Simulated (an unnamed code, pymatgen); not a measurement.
## Ca3Ge: calculated diffraction lines

Space group Pm-3m (no. 221), a = 4.7953 Å.

| site | atom | x | y | z |
| --- | --- | --- | --- | --- |
| 1a | Ge | 0 | 0 | 0 |
| 3c | Ca | 1/2 | 1/2 | 0 |

A made-up structure: cell and coordinates come from a PBEsol relaxation of a made-up starting structure.

Give the powder pattern for X-rays of λ = 0.7293 Å, 2θ from 2° to 40° (lines of intensity 1 or more; no thermal factor).

| 2θ (°) | d (Å) | I | hkl |
| --- | --- | --- | --- |
| 8.722 | 4.7953 | 6.8 | 100 |
| 12.347 | 3.3908 | 6.3 | 110 |
| 15.137 | 2.7685 | 100.0 | 111 |
| 17.496 | 2.3976 | 50.5 | 200 |
| 19.580 | 2.1445 | 4.3 | 210 |
| 21.470 | 1.9577 | 3.4 | 211 |
| 24.841 | 1.6954 | 35.8 | 220 |
| 26.374 | 1.5984 | 2.5 | 221, 300 |
| 27.829 | 1.5164 | 1.7 | 310 |
| 29.217 | 1.4458 | 42.7 | 311 |
| 30.547 | 1.3843 | 12.3 | 222 |
| 31.826 | 1.3300 | 1.2 | 320 |
| 33.062 | 1.2816 | 2.1 | 321 |
| 35.417 | 1.1988 | 5.5 | 400 |
| 36.545 | 1.1630 | 1.5 | 410, 322 |
| 37.644 | 1.1303 | 1.0 | 411, 330 |
| 38.716 | 1.1001 | 16.0 | 331 |
| 39.763 | 1.0723 | 14.4 | 420 |

The strongest lines are 111 at 15.14°, 200 at 17.50° and 311 at 29.22°. Calculated with pymatgen: kinematic powder X-ray diffraction, neutral independent atoms without anomalous dispersion, Lorentz-polarisation factor of an unpolarised beam without monochromator.

Intensity goes as |F|² × multiplicity × Lorentz-polarisation factor, with F = Σ f exp(−B s²) × Σ exp 2πi(hx + ky + lz) over the elements, s = sin θ/λ (f in electrons):

| hkl | s (Å⁻¹) | Ge: f·T × phase sum | Ca: f·T × phase sum | abs F | m | LP | I |
| --- | --- | --- | --- | --- | --- | --- | --- |
| 111 | 0.181 | 26.32 × (1.00) | 14.84 × (3.00) | 70.8 | 8 | 112.3 | 100.0 |
| 321 | 0.390 | 19.36 × (1.00) | 9.91 × (-1.00) | 9.5 | 48 | 21.9 | 2.1 |
| 400 | 0.417 | 18.60 × (1.00) | 9.42 × (3.00) | 46.9 | 6 | 18.9 | 5.5 |

For 111, |F| is 100 % of what all atoms in phase would give; for 321 it is 19 %.

Q: Which lines appear with neutrons of λ = 2.0775 Å between 5° and 90°, and how strong are they (all lines; no thermal factor)?

```csv
2θ (°),d (Å),I,hkl
25.021,4.7953,5.2,100
35.678,3.3908,5.4,110
44.073,2.7685,100.0,111
51.347,2.3976,57.9,200
57.943,2.1445,4.7,210
64.093,1.9577,4.0,211
75.569,1.6954,66.0,220
81.062,1.5984,3.7,"221, 300"
86.473,1.5164,2.8,310
```

The strongest lines are 111 at 44.07°, 220 at 75.57° and 200 at 51.35°. Calculated with pymatgen: kinematic powder neutron diffraction, constant wavelength, bound coherent scattering lengths of natural elements, Lorentz factor 1/(sin² θ cos θ), nuclear scattering alone.

Scattering powers: Ge Z = 32, b = 8.185 fm and Ca Z = 20, b = 4.7 fm.

Measured cost of the runs behind these results (Ca3Ge), all on 4 threads of Arm Neoverse V1, shared host:

| program | run | level | atoms | k-mesh | cutoff | wall time |
| --- | --- | --- | --- | --- | --- | --- |
| pymatgen | X-ray powder pattern | – | – | – | – | 1.4 s |
| pymatgen | neutron powder pattern | – | – | – | – | 1.4 s |
| unnamed code | cell relaxation | PBEsol | 4 | 6×6×6 | 420 eV | 3.9 s |

[Logs are printed without paths, hosts, clocks, repeated set-up lines and the standing remarks that a program may print on its own settings, such as how far it seeks lower states.]

[A formula made up here can match a known compound.]
